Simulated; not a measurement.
Computed results, one entry a study.

```cif
data_cdbi2i2
_symmetry_space_group_name_H-M 'P 1'
_symmetry_Int_Tables_number 1
_cell_length_a 4.2519
_cell_length_b 4.2519
_cell_length_c 46.5115
_cell_angle_alpha 90.000
_cell_angle_beta 90.000
_cell_angle_gamma 120.000
_cell_volume 728.21
loop_
_atom_site_label
_atom_site_type_symbol
_atom_site_fract_x
_atom_site_fract_y
_atom_site_fract_z
_atom_site_occupancy
I1 I 0.66667 0.33333 0.40098 1
Cd2 Cd 0.00000 0.00000 0.43820 1
I3 I 0.33333 0.66667 0.47570 1
Bi4 Bi 0.33333 0.66667 0.56116 1
Bi5 Bi 0.00000 0.00000 0.59902 1
_calc_subject 'The stack of 1T-CdI2 under bismuthene, shifted by two thirds of the diagonal between two gates'
_calc_method 'plane-wave DFT, PBE-D3(BJ), built-in PAW (and 1 further level or step)'
_calc_program 'unnamed code'
_calc_settings_of_one_run 'cutoff 420 eV, 42×42×1 k-mesh, Fermi-Dirac occupations, smearing width 0.02585 eV, 2 layers, gates two, opposite, displacement field 0, PAW set soft 2, distance from the layer to a gate 5 Å'
_calc_cost '9 runs, 52 min in all on 4 threads of Arm Neoverse V1, shared host (the runs of this entry)'
_calc_notes 'The program’s warnings: xc potential rough in thin density. Spin-orbit coupling is left out, which matters for the bands of elements this heavy.'
_calc_gap_with_uncharged_gates '0.0828 eV'
_calc_electrostatic_distance_between_the_gates '8.19 Å'
_calc_geometric_distance_between_the_gates '19.2 Å'
_calc_gap_at_3p62_v_nm 'none'
```

[Logs are printed without paths, hosts, clocks, repeated set-up lines and the standing remarks that a program may print on its own settings, such as how far it seeks lower states.]

[Hosts, paths, dates, database ids (printed as entryN), source tags and the programs' standing remarks are cut or masked in the printed files.]

[Maps of the electrostatic potential energy from the program leave out the sawtooth potential of an applied field or a dipole correction, so their vacuum need not be flat; planar profiles and work functions include it.]
